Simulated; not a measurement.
# K2TcCl6 (started from the K2PtCl6 type) (Fm-3m): how robust is the cRPA U?, part 2 of 2

What does U in K2TcCl6 (started from the K2PtCl6 type) (Fm-3m) depend on besides the window?

Constrained RPA on LDA, plane waves, PAW.

So far. Step 3 (Changed: 4×4×4 mesh): On the Tc t2g shell, screening brings the on-site interaction from 10.5 eV down to U = 2.86 eV. Step 4 (Changed: smooth pair densities): On the Tc t2g shell, screening brings the on-site interaction from 10.9 eV down to U = 3.02 eV.

The structure was built from a prototype and need not be the compound's stable phase.

## (7) Changed: volume +6 %

This step: constrained RPA on LDA, plane waves, PAW.

The cell differs from the one that the last finished run ended in (a 6.593 → 6.722 Å, b 6.593 → 6.722 Å, c 6.593 → 6.722 Å).

Input file input.yaml:

```yaml
crystal:
  lattice:
    - [4.7535113675, 0.0, 4.7535113675]
    - [4.7535113675, 4.7535113675, 0.0]
    - [0.0, 4.7535113675, 4.7535113675]
  atoms:
    - { symbol: K, position: [0.25, 0.25, 0.25] }
    - { symbol: K, position: [0.75, 0.75, 0.75] }
    - { symbol: Tc, position: [0.0, 0.0, 0.0] }
    - { symbol: Cl, position: [0.2477198361, 0.2477198361, 0.7522801639] }
    - { symbol: Cl, position: [0.7522801639, 0.7522801639, 0.2477198361] }
    - { symbol: Cl, position: [0.2477198361, 0.7522801639, 0.2477198361] }
    - { symbol: Cl, position: [0.7522801639, 0.2477198361, 0.7522801639] }
    - { symbol: Cl, position: [0.7522801639, 0.2477198361, 0.2477198361] }
    - { symbol: Cl, position: [0.2477198361, 0.7522801639, 0.7522801639] }
kpoints:
  mp_grid: { grid: [4, 4, 4] }
hamiltonian:
  xc: lda
scf:
  occupations: { method: gaussian, width: 0.08 }
  n_extra_bands: 19
  max_iter: 150
  lower_state_search: "off"
output:
  crpa:
    kmesh: [2, 2, 2]
    target_bands: [v2, c1]
    projections: [{ species: Tc, l: d, shell: 4, orbitals: [dxz, dyz, dxy] }]
  local_orbitals:
    kmesh: [4, 4, 4]
    orbitals: [{ species: Tc, l: d, shell: 4, orbitals: [dxz, dyz, dxy] }]
    window: { bands: [v2, c1] }
    seedname: lo
```

Started as:

```console
dft run input.yaml --threads 4 --pin off --max-ram 14745MiB --backend cpu --events-out ev --progress --plain --runs-dir out
```

Numbers of over 12 decimals in the logs are rounded to 6 here.

Log:

```text
[...]
Crystal: 9 atoms, lattice volume = 214.819 Å³
Basis set: ecut = 500 eV, 5577 PW (Γ)
Bands: 57, of which v1, the nominal top of the filled ones, is band 38 counted from 1 (37 counted from 0)
Symmetry: 48 space group operations
[...]
k-points: 8 of 64
[...]
k-point 7: bands = [... 34 lower, 2.9554, 2.9554, 4.7878, 4.7878, 5.1085, 6.9129, 7.5092, 11.5088, ... 15 higher]
[...]
χ-basis size per q: N_G = 749..778
[...]
Site 2, 4D, 3 of 5 d orbitals (Wannier functions 1, 2, 3; wannier90's mr 2, 3, 5):
      screened: U = 3.0568 eV, U' = 2.4679 eV, J = 0.2536 eV
      screened, to within: U = 6.6e-3 eV, U' = 6.6e-3 eV, J = 3.9e-4 eV
      bare: V = 11.0420 eV, V' = 10.1795 eV, J = 0.3663 eV
[...]
[key lines of the parts left out:]
SCF converged after 10 iterations
Free energy (F): -14549.524464 eV
Fermi energy:    4.779591 eV
```

The job ended after 26 s (4 threads of Arm Neoverse V2, shared host; peak memory 1 GiB).

This step gave:

| Item | Value |
| --- | --- |
| U | 3.057 eV |
| U prime (inter-orbital) | 2.468 eV |
| J | 0.2536 eV |
| bare V | 11.04 eV |
| bare J | 0.3663 eV |
| stated bound on U | 0.006520 eV |
| U over bare V | 0.2768 |
| electrons in the window | 3.000 |
| head of the constrained inverse dielectric matrix | 0.2411 |
| least eigenvalue of the projection's overlap | 0.6453 |
| target functions | 3 |
| bands in the sums | 78 |
| r.m.s. miss of the model bands | 0.003385 eV |
| width of the target bands | 0.7271 eV |
| weight of the projected orbitals in the window | 0.6925 |

On the Tc t2g shell, screening brings the on-site interaction from 11.0 eV down to U = 3.06 eV.

## (8) Changed: potentials

This step: constrained RPA on LDA, plane waves, norm-conserving pseudopotentials.

Edit input.yaml of step 7 so:

```diff
@@ -2,5 +2,5 @@
   lattice:
-    - [4.7535113675, 0.0, 4.7535113675]
-    - [4.7535113675, 4.7535113675, 0.0]
-    - [0.0, 4.7535113675, 4.7535113675]
+    - [4.66207492, 0.0, 4.66207492]
+    - [4.66207492, 4.66207492, 0.0]
+    - [0.0, 4.66207492, 4.66207492]
   atoms:
@@ -19,2 +19,3 @@
   xc: lda
+  pseudopotentials: { kind: nc }
 scf:
@@ -29,6 +30 @@
     projections: [{ species: Tc, l: d, shell: 4, orbitals: [dxz, dyz, dxy] }]
-  local_orbitals:
-    kmesh: [4, 4, 4]
-    orbitals: [{ species: Tc, l: d, shell: 4, orbitals: [dxz, dyz, dxy] }]
-    window: { bands: [v2, c1] }
-    seedname: lo
```

Log:

```text
[...]
Crystal: 9 atoms, lattice volume = 202.660 Å³
Basis set: ecut = 1197.300995 eV, 19195 PW (Γ)
Bands: 57, of which v1, the nominal top of the filled ones, is band 38 counted from 1 (37 counted from 0)
Symmetry: 48 space group operations
[...]
k-points: 8 of 64
[...]
k-point 7: bands = [... 34 lower, 3.6348, 3.6348, 5.5668, 5.5668, 5.9342, 7.8528, 8.5245, 12.3405, ... 15 higher]
[...]
χ-basis size per q: N_G = 718..740
[...]
Site 2, 4D, 3 of 5 d orbitals (Wannier functions 1, 2, 3; wannier90's mr 2, 3, 5):
      screened: U = 3.0089 eV, U' = 2.4311 eV, J = 0.2473 eV
      screened, to within: U = 9.8e-3 eV, U' = 9.8e-3 eV, J = 8.1e-4 eV
      bare: V = 10.9164 eV, V' = 10.0647 eV, J = 0.3566 eV
[...]
[key lines of the parts left out:]
SCF converged after 11 iterations
Free energy (F): -6628.339023 eV
Fermi energy:    5.558354 eV
```

Wall time 67 s (4 threads); peak memory 2 GiB; 4.1 min of CPU time.

This step gave:

```
U                                                 : 3.009 eV
U prime (inter-orbital)                           : 2.431 eV
J                                                 : 0.2473 eV
bare V                                            : 10.92 eV
bare J                                            : 0.3566 eV
stated bound on U                                 : 0.009779 eV
U over bare V                                     : 0.2756
electrons in the window                           : 3.000
head of the constrained inverse dielectric matrix : 0.2321
least eigenvalue of the projection's overlap      : 0.6350
target functions                                  : 3
bands in the sums                                 : 78
width of the target bands                         : 0.8415 eV
weight of the projected orbitals in the window    : 0.6804
```

On the Tc t2g shell, screening brings the on-site interaction from 10.9 eV down to U = 3.01 eV.

## (9) Side by side

Times are wall times on 4 threads of Arm Neoverse V2, shared host, good to a factor of about two.

```
                  run  bare V (eV)  U (eV)  J (eV)  bound on U (eV)  width (eV)     time
        target window        10.91   3.011   0.248           0.0067        0.84     23 s
           4×4×4 mesh        10.52   2.860   0.237           0.0057        0.84  4.1 min
smooth pair densities        10.91   3.016   0.251           0.0055        0.84     20 s
          volume +6 %        11.04   3.057   0.254           0.0065        0.73     26 s
           potentials        10.92   3.009   0.247           0.0098        0.84     67 s
```

## (10) What came out

| Quantity | Value |
| --- | --- |
| target window | U 3.01 eV, J 0.25 eV |
| 4×4×4 mesh | U 2.86 eV, J 0.24 eV |
| smooth pair densities | U 3.02 eV, J 0.25 eV |
| volume +6 % | U 3.06 eV, J 0.25 eV |
| potentials | U 3.01 eV, J 0.25 eV |

What this shows: 4×4×4 mesh moves U by −0.15 eV at 10 times the time. Smooth pair densities moves U by +0.005 eV (within the solver's bounds, for the mean over orbitals). Volume +6 % moves U by +0.05 eV. Potentials moves U by −0.002 eV (within the solver's bounds, for the mean over orbitals) at 2.8 times the time. The printed bound covers the solver alone, not the mesh. The parent state is non-magnetic and the interaction static (zero frequency); U depends on the window and the orbitals, so it belongs to this model alone. Coarse meshes can leave U off its limit, most where the target bands are metallic.

[Paths, hosts, dates, memory and timing lines, banners, echoed tables and standing remarks are left out of the program output.]

[Logs are printed without paths, hosts, clocks, repeated set-up lines and the standing remarks that a program may print on its own settings, such as how far it seeks lower states.]

[Runs of the session that timed out or met a known fault of the program may be left out.]

[Hosts, paths, dates, database ids (printed as entryN), source tags and the programs' standing remarks are cut or masked in the printed files.]
